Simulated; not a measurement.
# The substitutional impurity F_N in AlN (F-43m) at charge +1

How does the lattice of AlN (F-43m) respond to F_N at charge +1, and which states lie at the filling edge? The model is a cell of 54 host atoms with 1 N taken out and 1 F put in.

Method: plane-wave PAW DFT, r2SCAN, HSE06 and PBE0; relaxation and single points of a defect supercell at fixed charge in a uniform background.

## Step 1: Set-up

The cell holds 54 atoms: 27 Al, 26 N and 1 F. Cell: a = 9.269 Å, b = 9.269 Å, c = 9.269 Å, α = 60.0°, β = 60.0°, γ = 60.0°. It derives from AlN (space group F-43m). Nearest the centre at fractional (0.417, 0.417, 0.417): F28 at 0.00 Å, Al29 at 1.89 Å, Al45 at 1.89 Å, Al33 at 1.89 Å, Al27 at 1.89 Å, N30 at 3.09 Å, N24 at 3.09 Å, N12 at 3.09 Å. The cell carries charge +1.

Coordinates:

```xyz
54
Lattice="0.0000 6.5542 6.5542 6.5542 0.0000 6.5542 6.5542 6.5542 0.0000" Properties=species:S:1:pos:R:3 pbc="T T T"
Al    0.0000    0.0000    0.0000
N     1.0924    1.0924    1.0924
Al    2.1847    2.1847    0.0000
N     3.2771    3.2771    1.0924
Al    4.3695    4.3695    0.0000
N     5.4618    5.4618    1.0924
Al    2.1847    0.0000    2.1847
N     3.2771    1.0924    3.2771
Al    4.3695    2.1847    2.1847
N     5.4618    3.2771    3.2771
Al    6.5542    4.3695    2.1847
N     7.6466    5.4618    3.2771
Al    4.3695    0.0000    4.3695
N     5.4618    1.0924    5.4618
Al    6.5542    2.1847    4.3695
N     7.6466    3.2771    5.4618
Al    8.7389    4.3695    4.3695
N     9.8313    5.4618    5.4618
Al    0.0000    2.1847    2.1847
N     1.0924    3.2771    3.2771
Al    2.1847    4.3695    2.1847
N     3.2771    5.4618    3.2771
Al    4.3695    6.5542    2.1847
N     5.4618    7.6466    3.2771
Al    2.1847    2.1847    4.3695
N     3.2771    3.2771    5.4618
Al    4.3695    4.3695    4.3695
F     5.4618    5.4618    5.4618
Al    6.5542    6.5542    4.3695
N     7.6466    7.6466    5.4618
Al    4.3695    2.1847    6.5542
N     5.4618    3.2771    7.6466
Al    6.5542    4.3695    6.5542
N     7.6466    5.4618    7.6466
Al    8.7389    6.5542    6.5542
N     9.8313    7.6466    7.6466
Al    0.0000    4.3695    4.3695
N     1.0924    5.4618    5.4618
Al    2.1847    6.5542    4.3695
N     3.2771    7.6466    5.4618
Al    4.3695    8.7389    4.3695
N     5.4618    9.8313    5.4618
Al    2.1847    4.3695    6.5542
N     3.2771    5.4618    7.6466
Al    4.3695    6.5542    6.5542
N     5.4618    7.6466    7.6466
Al    6.5542    8.7389    6.5542
N     7.6466    9.8313    7.6466
Al    4.3695    4.3695    8.7389
N     5.4618    5.4618    9.8313
Al    6.5542    6.5542    8.7389
N     7.6466    7.6466    9.8313
Al    8.7389    8.7389    8.7389
N     9.8313    9.8313    9.8313
```

Screening for the image-charge correction: ε∞ = 4.64, ε0 = 8.51, computed on the host (DFPT, PBEsol, on the r2SCAN cell), and a cell off the functional's own equilibrium shifts the ionic part.

The cell's shortest repeat is 9.3 Å.

The total moment is held at 1 μB.

## Step 2: Relaxing the atoms, r2SCAN

Random displacements of about 0.05 Å break the site symmetry at the start, so that the relaxation can reach a distorted minimum if there is one. Forces are taken at one point at (¼, ¼, ¼). The cell holds 1 electron fewer than the neutral one, with a uniform background that keeps it neutral on the whole. The electron count is odd, so at least one spin is unpaired; this run locks the moment at 1 μB.

The input, qp1_M1.relax/input.yaml:

```yaml
crystal:
  lattice:
    - [0.0, 2.18472995, 2.18472995]
    - [2.18472995, 0.0, 2.18472995]
    - [2.18472995, 2.18472995, 0.0]
  atoms:
    - { symbol: Al, position: [0.0, 0.0, 0.0] }
    - { symbol: "N", position: [0.25, 0.25, 0.25] }
  supercell: [3, 3, 3]
  defects: [{ substitution: { at: 27, symbol: F } }]
total_charge: 1
basis:
  ecutwfc: 500
  xc_grid: 2
hamiltonian:
  xc: r2scan
  pseudopotentials: { kind: paw, paw: { folder: soft_1 } }
kpoints:
  mp_grid: { grid: [1, 1, 1], shift: [0.25, 0.25, 0.25] }
magnetization:
  spin_polarized: true
  initial_magnetization: 1
  spin_locking: { lock_magnetization: hard }
scf:
  occupations: { method: fixed }
  max_iter: 80
output:
  forces: true
  charged_corrections:
    epsilon: 4.64
    static_epsilon: 8.51
    defect_position: [0.416667, 0.416667, 0.416667]
relax:
  f_tol: 0.02
  max_steps: 60
  random_displacement: { amplitude: 0.05, seed: 3290 }
checkpoint:
  write: "../qp1_M1.relax.run"
  compress: false
  write_wavefunctions: true
  write_every: 100000
```

Started as:

```console
$ dft run input.yaml --threads 8 --pin off --max-ram 18841MiB --backend cpu --events-out ev --progress --plain --runs-dir out
```

Numbers of over 12 decimals in the logs are rounded to 6 here.

Log:

```text
[... repeated set-up lines and file paths are left out, and long positions are rounded to six places ...]
Warning: This run holds its total moment fixed (magnetization.spin_locking.lock_magnetization: hard) and mixes its density by anderson or broyden (scf.mixing.algorithm, typed or taken by auto). [...]
Engine: dft, aarch64-unknown-linux-gnu
Pseudopotentials: kind: paw
Pseudopotential: Al, paw, valence charge 3, recommended cutoff 500 eV (meta_gga), soft_1/Al.paw
Pseudopotential: N, paw, valence charge 5, recommended cutoff 500 eV (meta_gga), soft_1/N.paw
Pseudopotential: F, paw, valence charge 7, recommended cutoff 500 eV (meta_gga), soft_1/F.paw
Functional definition: r2SCAN
  parameter k0 = 0.174
  parameter k1 = 0.065
  parameter a1 = 4.9479
  exchange = r2scan_x(k0 = k0, k1 = k1, a1 = a1)
  correlation = r2scan_c
Crystal: 54 atoms, lattice volume = 563.102 Å³
Basis set: ecut = 500 eV, 14331 PW (Γ), exchange–correlation on 144×144×144 points (8 copies of the dense FFT grid, shifted against one another)
Bands: 163, of which v1, the nominal top of the filled ones, is band 109 counted from 1 (108 counted from 0)
Symmetry: 1 space group operations
k-points: 1
Non-local potential: Al, projectors of the file, l = 0: 2, l = 1: 2, l = 2: 1
Non-local potential: N, projectors of the file, l = 0: 2, l = 1: 2, l = 2: 1
Non-local potential: F, projectors of the file, l = 0: 2, l = 1: 2, l = 2: 1
PAW form: soft (Blöchl's): semilocal exchange-correlation on the pseudo side does not see the compensation charge
PAW frozen core: Al, regenerated for the run's functional (the file was generated under x = pbe(κ = 0.804, μ = 0.219515), c = pbe(β = 0.066725))
PAW frozen core: N, regenerated for the run's functional (the file was generated under x = pbe(κ = 0.804, μ = 0.219515), c = pbe(β = 0.066725))
PAW frozen core: F, regenerated for the run's functional (the file was generated under x = pbe(κ = 0.804, μ = 0.219515), c = pbe(β = 0.066725))
PAW one-centre angular grid: Al, 302 points (default); XC on 160 Gauss nodes
PAW one-centre angular grid: N, 302 points (default); XC on 160 Gauss nodes
PAW one-centre angular grid: F, 302 points (default); XC on 160 Gauss nodes
Initial density: superposition of atomic densities (chi_scale 0.1, normalization cell, long waves kept (reshape's long-wave potential 0.45 eV rms))
Starting moments: Σ|m| = 1 μB on 54 of 54 sites
Initial wavefunctions: pseudopotential atomic-orbital guess
Functional: x = r2scan, c = r2scan; τ floored in thin density (d = 2e-4 eV/Å³)
SCF iter   1: F=—  HF=-25541.435501 eV  |F-HF|=—  |Δ(HF+E_count)|=         —  Δρ=8.03e-2 (↑8.02e-2 ↓8.03e-2)  dr2=2.00e2  dr2_τ=4.16e0  dr2_m=3.83e-3  M=1.000 μB ∫|m|=1.001 μB  β_m=1.20  ethr=3.10e-3  ⟨swp⟩=5.0  Hψ=1075  notcnv=0  defer=102
preconditioner: auto → Resta (q_TF=auto, 2.327 Å⁻¹)  ε∞=3.2  [insulator: Δε(μ)=0.809 eV  Ē_g=15.448 eV  n_scr=112 (ndim 8)  ℏωp=23.1 eV  f_vac=0.000  ε∞_Penn≈3.2]
spin=Collinear: Resta preconditioning applied to the charge; magnetization (m = ρ↑ − ρ↓) channel mixes plain (no charge-response kernel on spin).
SCF iter   2: F=—  HF=-25500.428830 eV  |F-HF|=—  |Δ(HF+E_count)|=    4.10e1  Δρ=3.72e-2 (↑3.70e-2 ↓3.72e-2)  dr2=4.91e1  dr2_τ=3.96e-1  dr2_m=6.73e-3  M=1.000 μB ∫|m|=1.062 μB  β_m=1.20  ethr=3.10e-3  ⟨swp⟩=3.5  Hψ=744  notcnv=0  defer=102  κ⁻¹=1.0e0(r=1)
SCF iter   3: F=—  HF=-25492.520182 eV  |F-HF|=—  |Δ(HF+E_count)|=    7.91e0  Δρ=1.97e-2 (↑1.97e-2 ↓1.95e-2)  dr2=7.02e0  dr2_τ=7.14e-2  dr2_m=3.05e-3  M=1.000 μB ∫|m|=1.151 μB  β_m=1.20  ethr=3.10e-3  ⟨swp⟩=3.0  Hψ=582  notcnv=0  defer=102  κ⁻¹=6.9e-2(r=2)
SCF iter   4: F=—  HF=-25492.591914 eV  |F-HF|=—  |Δ(HF+E_count)|=   7.17e-2  Δρ=1.29e-2 (↑1.29e-2 ↓1.29e-2)  dr2=2.16e0  dr2_τ=2.80e-2  dr2_m=3.94e-4  M=1.000 μB ∫|m|=1.126 μB  β_m=1.20  ethr=3.10e-3  ⟨swp⟩=3.0  Hψ=467  notcnv=0  defer=104  κ⁻¹=5.7e-3(r=3)
SCF iter   5: F=—  HF=-25492.549017 eV  |F-HF|=—  |Δ(HF+E_count)|=   4.29e-2  Δρ=2.61e-3 (↑2.25e-3 ↓2.61e-3)  dr2=9.83e-2  dr2_τ=1.57e-3  dr2_m=8.89e-4  M=1.000 μB ∫|m|=1.088 μB  β_m=1.20  ethr=9.96e-4  ⟨swp⟩=3.5  Hψ=523  notcnv=0  defer=102  κ⁻¹=4.6e-4(r=4)
SCF iter   6: F=—  HF=-25492.559075 eV  |F-HF|=—  |Δ(HF+E_count)|=   1.01e-2  Δρ=1.16e-3 (↑1.16e-3 ↓1.10e-3)  dr2=2.18e-2  dr2_τ=2.85e-4  dr2_m=1.22e-4  M=1.000 μB ∫|m|=1.096 μB  β_m=1.20  ethr=4.53e-5  ⟨swp⟩=2.5  Hψ=479  notcnv=0  defer=105  κ⁻¹=1.2e-4(r=5)
SCF iter   7: F=—  HF=-25492.562588 eV  |F-HF|=—  |Δ(HF+E_count)|=   3.51e-3  Δρ=5.70e-4 (↑5.70e-4 ↓5.64e-4)  dr2=4.61e-3  dr2_τ=7.12e-5  dr2_m=5.01e-5  M=1.000 μB ∫|m|=1.095 μB  β_m=1.20  ethr=1.00e-5  ⟨swp⟩=3.5  Hψ=455  notcnv=0  defer=105  κ⁻¹=2.9e-5(r=6)
SCF iter   8: F=—  HF=-25492.563876 eV  |F-HF|=—  |Δ(HF+E_count)|=   1.29e-3  Δρ=2.19e-4 (↑2.12e-4 ↓2.19e-4)  dr2=6.60e-4  dr2_τ=9.75e-6  dr2_m=8.37e-6  M=1.000 μB ∫|m|=1.091 μB  β_m=1.20  ethr=2.12e-6  ⟨swp⟩=2.5  Hψ=492  notcnv=0  defer=105  κ⁻¹=5.8e-6(r=7)
SCF iter   9: F=—  HF=-25492.564097 eV  |F-HF|=—  |Δ(HF+E_count)|=   2.21e-4  Δρ=9.62e-5 (↑9.44e-5 ↓9.62e-5)  dr2=1.70e-4  dr2_τ=1.77e-6  dr2_m=7.15e-7  M=1.000 μB ∫|m|=1.091 μB  β_m=1.20  ethr=3.04e-7  ⟨swp⟩=2.0  Hψ=451  notcnv=0  defer=105  κ⁻¹=7.6e-7(r=8)
SCF iter  10: F=—  HF=-25492.564160 eV  |F-HF|=—  |Δ(HF+E_count)|=   6.36e-5  Δρ=3.96e-5 (↑3.96e-5 ↓3.62e-5)  dr2=2.24e-5  dr2_τ=3.72e-7  dr2_m=5.30e-7  M=1.000 μB ∫|m|=1.092 μB  β_m=1.20  ethr=7.85e-8  ⟨swp⟩=2.0  Hψ=407  notcnv=0  defer=105  κ⁻¹=5.6e-7(r=8)
SCF iter  11: F=—  HF=-25492.564170 eV  |F-HF|=—  |Δ(HF+E_count)|=   9.12e-6  Δρ=1.64e-5 (↑1.64e-5 ↓1.63e-5)  dr2=3.51e-6  dr2_τ=5.74e-8  dr2_m=4.35e-8  M=1.000 μB ∫|m|=1.091 μB  β_m=1.20  ethr=4.61e-9  ⟨swp⟩=4.0  Hψ=851  notcnv=0  κ⁻¹=7.1e-7(r=8)
SCF iter  12: F=-25492.564170 eV  HF=-25492.564170 eV  |F-HF|=2.15e-7  |Δ(HF+E_count)|=   6.54e-7  Δρ=9.58e-6 (↑9.41e-6 ↓9.58e-6)  dr2=1.14e-6  dr2_τ=1.91e-8  dr2_m=1.00e-8  M=1.000 μB ∫|m|=1.091 μB  ethr=1.62e-9  ⟨swp⟩=3.5  Hψ=635  notcnv=0
SCF 1 converged in 12 iterations: F = -25492.564170 eV  dr2 = 1.14e-6
  greatest PAW one-centre occupation: 0.960 electrons in one spin orbital (limit 2), on the F atom at site 27 (counted from 0), in its partial waves of l = 0
relax step   1: F+E_penalty+E_count = -25492.56417048 eV  Δ(F+E_penalty+E_count) = +0.000e0 eV  max|allowed force component| = 3.383e0 eV/Å  Δτ_max = 0.0000 Å  (12 SCF iters, dr2 threshold 1.00e-5 eV, accepted)
[... the SCF cycles and remarks between the steps are left out from here to the last step ...]
relax step   2: F+E_penalty+E_count = -25494.60732686 eV  Δ(F+E_penalty+E_count) = -2.043e0 eV  max|allowed force component| = 1.760e0 eV/Å  Δτ_max = 0.1201 Å  (7 SCF iters, dr2 threshold 1.00e-4 eV, accepted)
relax step   3: F+E_penalty+E_count = -25495.44892908 eV  Δ(F+E_penalty+E_count) = -8.416e-1 eV  max|allowed force component| = 7.664e-1 eV/Å  Δτ_max = 0.2000 Å  (9 SCF iters, dr2 threshold 1.00e-4 eV, accepted)
relax step   4: F+E_penalty+E_count = -25495.59298993 eV  Δ(F+E_penalty+E_count) = -1.441e-1 eV  max|allowed force component| = 6.382e-1 eV/Å  Δτ_max = 0.1697 Å  (8 SCF iters, dr2 threshold 1.00e-4 eV, accepted)
relax step   5: F+E_penalty+E_count = -25495.63743680 eV  Δ(F+E_penalty+E_count) = -4.445e-2 eV  max|allowed force component| = 3.183e-1 eV/Å  Δτ_max = 0.1177 Å  (7 SCF iters, dr2 threshold 7.73e-5 eV, accepted)
relax step   6: F+E_penalty+E_count = -25495.65825612 eV  Δ(F+E_penalty+E_count) = -2.082e-2 eV  max|allowed force component| = 1.676e-1 eV/Å  Δτ_max = 0.0182 Å  (6 SCF iters, dr2 threshold 2.52e-5 eV, accepted)
relax step   7: F+E_penalty+E_count = -25495.66568455 eV  Δ(F+E_penalty+E_count) = -7.428e-3 eV  max|allowed force component| = 7.030e-2 eV/Å  Δτ_max = 0.0394 Å  (7 SCF iters, dr2 threshold 6.99e-6 eV, accepted)
relax step   8: F+E_penalty+E_count = -25495.66658370 eV  Δ(F+E_penalty+E_count) = -8.992e-4 eV  max|allowed force component| = 6.054e-2 eV/Å  Δτ_max = 0.0165 Å  (7 SCF iters, dr2 threshold 8.70e-7 eV, accepted)
relax step   9: F+E_penalty+E_count = -25495.66695118 eV  Δ(F+E_penalty+E_count) = -3.675e-4 eV  max|allowed force component| = 1.576e-2 eV/Å  Δτ_max = 0.0069 Å  (7 SCF iters, dr2 threshold 6.45e-7 eV, accepted)
iter 1 solved again at ethr=1.17e-11 eV; its pass at ethr=3.10e-3 eV (dr2=2.53e-8 eV) is discarded
SCF iter   1: F=—  HF=-25495.666951 eV  |F-HF|=—  |Δ(HF+E_count)|=         —  Δρ=1.46e-6 (↑1.46e-6 ↓1.46e-6)  dr2=2.53e-8  dr2_τ=5.79e-10  dr2_m=2.03e-10  M=1.000 μB ∫|m|=1.077 μB  β_m=1.20  ethr=1.17e-11  ⟨swp⟩=1.0  Hψ=768  notcnv=0  defer=96
SCF iter   2: F=-25495.666951 eV  HF=-25495.666951 eV  |F-HF|=5.76e-9  |Δ(HF+E_count)|=   4.72e-9  Δρ=1.04e-6 (↑1.04e-6 ↓1.04e-6)  dr2=1.33e-8  dr2_τ=2.65e-10  dr2_m=7.33e-12  M=1.000 μB ∫|m|=1.077 μB  ethr=1.17e-11  ⟨swp⟩=2.5  Hψ=552  notcnv=0
SCF 10 converged in 2 iterations: F = -25495.666951 eV  dr2 = 1.33e-8
relax step  10: F+E_penalty+E_count = -25495.66695118 eV  Δ(F+E_penalty+E_count) = -3.027e-9 eV  max|allowed force component| = 1.582e-2 eV/Å  Δτ_max = 0.0000 Å  (2 SCF iters, accepted)
NSCF: frozen V_eff on 1 k-points
the band table was solved once a step of the walk had ended and its energy, with any forces and stress, was formed, with the checks that follow a solve (1879 applications of the Hamiltonian). They found nothing against the state; [...]
iter 1 solved again at ethr=6.11e-12 eV; its pass at ethr=3.10e-3 eV (dr2=1.33e-8 eV) is discarded
SCF iter   1: F=—  HF=-25495.666951 eV  |F-HF|=—  |Δ(HF+E_count)|=         —  Δρ=1.04e-6 (↑1.04e-6 ↓1.04e-6)  dr2=1.32e-8  dr2_τ=2.65e-10  dr2_m=7.31e-12  M=1.000 μB ∫|m|=1.077 μB  β_m=1.20  ethr=6.11e-12  ⟨swp⟩=1.0  Hψ=910  notcnv=0
SCF iter   2: F=-25495.666951 eV  HF=-25495.666951 eV  |F-HF|=3.81e-9  |Δ(HF+E_count)|=   2.95e-9  Δρ=7.75e-7 (↑7.75e-7 ↓7.74e-7)  dr2=7.64e-9  dr2_τ=1.40e-10  dr2_m=4.25e-13  M=1.000 μB ∫|m|=1.077 μB  ethr=6.10e-12  ⟨swp⟩=2.0  Hψ=551  notcnv=0
SCF 11 converged in 2 iterations: F = -25495.666951 eV  dr2 = 7.64e-9
NSCF: frozen V_eff on 1 k-points
the band table was solved once a step of the walk had ended and its energy, with any forces and stress, was formed, with the checks that follow a solve (1274 applications of the Hamiltonian). They found nothing against the state; [...]
SCF converged after 2 iterations
Stability not checked: this state was not tested for a lower state beside it, because the mixer in use, unlike msr1, does not test its closes by its own steps (another_mixer; see scf.mixing.algorithm and scf.lower_state_search)
Magnetization: 1.0000 μB (109.0000 up, 108.0000 down)
Absolute magnetization: 1.0823 μB (∫|ρ↑−ρ↓|, with the PAW one-centre terms)
Spin contamination: 0.0038 ħ² per cell (⟨S²⟩ above its minimum at these occupations)
Per-site moments (μB) at R_I (Å): [(0.00022611, 0.778867), (0.000776531, 0.778164), (0.00126374, 0.778164), [... 51 left out ...]
Free energy (F): -25495.666951 eV
Harris-Foulkes:  -25495.666951 eV  (|F-HF|=3.81e-9)
Internal energy: -25495.666951 eV  (E = F + TS)
E sigma→0 (E₀):  -25495.666951 eV
Fermi energy:    9.549926 (↑ 9.549926, ↓ 6.709178) eV
--- Per-component energies (eV) ---
  E_band       = 270.502092
  E_kinetic    = 4326.868918
  E_local      = -6167.578764  (includes V_loc(G=0)·N_el)
  E_nonlocal   = 1227.557210
  E_hartree    = 2314.981523
  E_xc         = -2608.072283
  E_vxc        = -3198.174427  (∫ρ·V_xc dr)
  E_paw        = -16412.780852  (= ΣΔE_a)
  E_vpaw       = -720.460404  (= ΣTr[D̂ρ^β])
  E_aug_tail   = 0.000141  (compensation charges beyond the density's cutoff)
  E_vtau       = 172.326409  (kinetic-family band-sum trace: ∫τ·v_τ [+ j·A + Jᵃ·Aᵃ] dr)
  E_ewald      = -8174.219848
  E_core_change = -2.422995  (= ΣΔE_core)
  E_smearing   = -0.000000  (= −TS)
  E_closure    = -0.000000  (closes the sum)
  E_deformation_potential = 17.163391  (in the stress; not in F)
  Σ components = -25495.666951   (vs F -25495.666951, Δ=0.00e0)
--- Forces (eV/Å), atoms counted from 1 ---
  atom   1  Al     0.00019685    -0.00113676     0.00010753
  atom   2  N     -0.00021540     0.00114244    -0.00217533
  [... 9 atoms left out ...]
  atom  12  N      0.00194163     0.00240349     0.00187313
  [... 3 atoms left out ...]
  atom  16  N     -0.00297234     0.00222976     0.00355647
  [... 10 atoms left out ...]
  atom  27  Al     0.00370233    -0.00622396    -0.01252200
  atom  28  F      0.01266863     0.01588918     0.00162734
  atom  29  Al     0.00497360    -0.00433644    -0.00307360
  atom  30  N      0.00095001    -0.00011669    -0.00273256
  [... 2 atoms left out ...]
  atom  33  Al    -0.00240974    -0.00661748     0.00092408
  atom  34  N     -0.00157146    -0.00035227    -0.00180385
  [... 10 atoms left out ...]
  atom  45  Al    -0.00472294    -0.00472370     0.01320684
  atom  46  N     -0.00034671     0.00372887     0.00207131
  [... 8 atoms left out ...]
  max |Σ_I F_I| component: 4.49e-3 eV/Å
--- Charged-cell corrections in eV (Makov–Payne, q = +1.000 e, ε = 8.510) ---
  F (periodic)     = -25495.666951  (uncorrected; the corrections below are reported, never added to it)
  E_corr1          = +0.295917  (monopole, q²α_M/2εL)
  F Makov-Payne    = -25495.371034  (F + E_corr1; no measured alignment; for a localised charge, not one spread in a band: unchecked)
  no potential alignment in this run, which stands beside a crystal: run the host's input off dft write-host-input, and read the two finished runs by dft place-levels (neither reads a slab, a wire or a sheet, whose cell leaves a vacuum)
--- Band table (eV) ---
  k-point 0 ↑: bands = ["-20.0402", "-8.8587", "-8.1558", "-7.8440", [... 155 left out ...] "18.0077", "18.3980", "18.4675", "18.7096"]
  k-point 0 ↓: bands = ["-19.9162", "-8.8434", "-8.1375", "-7.8257", [... 155 left out ...] "18.0619", "18.4905", "18.5347", "18.7496"]
--- Relaxed structure (10 steps of the walk, 10 accepted, 0 SCFs on fresh bases) ---
  F+E_penalty+E_count = -25495.66695118 eV   max|allowed force component| = 1.582e-2 eV/Å
  atoms:
    - { symbol: Al, position: [-0.000368, -0.000301, -5.9153365527235264e-5] }
    - { symbol: N, position: [0.083240, 0.083324, 0.084315] }
    [... 9 atoms left out ...]
    - { symbol: N, position: [0.077386, 0.418438, 0.753213] }
    [... 3 atoms left out ...]
    - { symbol: N, position: [0.085616, 0.748261, 0.417127] }
    [... 10 atoms left out ...]
    - { symbol: Al, position: [0.321318, 0.321290, 0.338481] }
    - { symbol: F, position: [0.458225, 0.458507, 0.378099] }
    - { symbol: Al, position: [0.321177, 0.321153, 0.685119] }
    - { symbol: N, position: [0.414681, 0.414753, 0.747191] }
    [... 2 atoms left out ...]
    - { symbol: Al, position: [0.328346, 0.694969, 0.322179] }
    - { symbol: N, position: [0.417383, 0.752519, 0.417490] }
    [... 10 atoms left out ...]
    - { symbol: Al, position: [0.694719, 0.328363, 0.322289] }
    - { symbol: N, position: [0.752337, 0.417455, 0.417500] }
    [... 8 atoms left out ...]
```

Elapsed: 83 s, on 8 threads of Arm Neoverse V2, shared host; peak memory 1.9 GiB; 10 min of CPU time.

Relaxation path:

```
step  energy less that of the first step (eV)  largest force component (eV/Å)
   1                                   0.0000                          3.3834
   2                                  -2.0432                          1.7595
   3                                  -2.8848                          0.7664
   4                                  -3.0288                          0.6382
   5                                  -3.0733                          0.3183
   6                                  -3.0941                          0.1676
   7                                  -3.1015                          0.0703
   8                                  -3.1024                          0.0605
   9                                  -3.1028                          0.0158
  10                                  -3.1028                          0.0158
```

The atoms that moved most (Å, from the sites as typed, ahead of the random displacement, the mean shift of all atoms taken out):

```
atom      dx      dy      dz  length
 F28   0.019   0.018   0.540   0.541
Al33   0.110  -0.108   0.146   0.212
Al45  -0.108   0.109   0.145   0.211
Al27  -0.048  -0.047  -0.164   0.177
Al29   0.039   0.039  -0.166   0.175
 N30  -0.033  -0.033  -0.032   0.057
 N26   0.030   0.030  -0.032   0.053
 N24  -0.020   0.031  -0.034   0.050
```

The largest force component ends at 0.0158 eV/Å, within the tolerance of 0.02 eV/Å. The energy fell by 3.10 eV, counted from the randomly displaced start.

Neighbours of F28 at the end:

| atom | distance (Å) |
| --- | --- |
| Al33 | 1.836 |
| Al45 | 1.837 |
| Al29 | 2.390 |
| Al27 | 2.431 |
| N34 | 2.744 |
| N46 | 2.744 |
| N32 | 2.765 |
| N44 | 2.766 |

(Part 1 of 3 ends here.)

[Logs are printed without paths, hosts, clocks, repeated set-up lines and the standing remarks that a program may print on its own settings, such as how far it seeks lower states.]

[Hosts, paths, dates, database ids (printed as entryN), source tags and the programs' standing remarks are cut or masked in the printed files.]

[A defect's name tells the site on which it was built; relaxed atoms can leave that site.]

[For some hosts the program warned that the k-mesh of the response run may be too coarse for force constants and the static dielectric constant; such warnings are not shown here.]
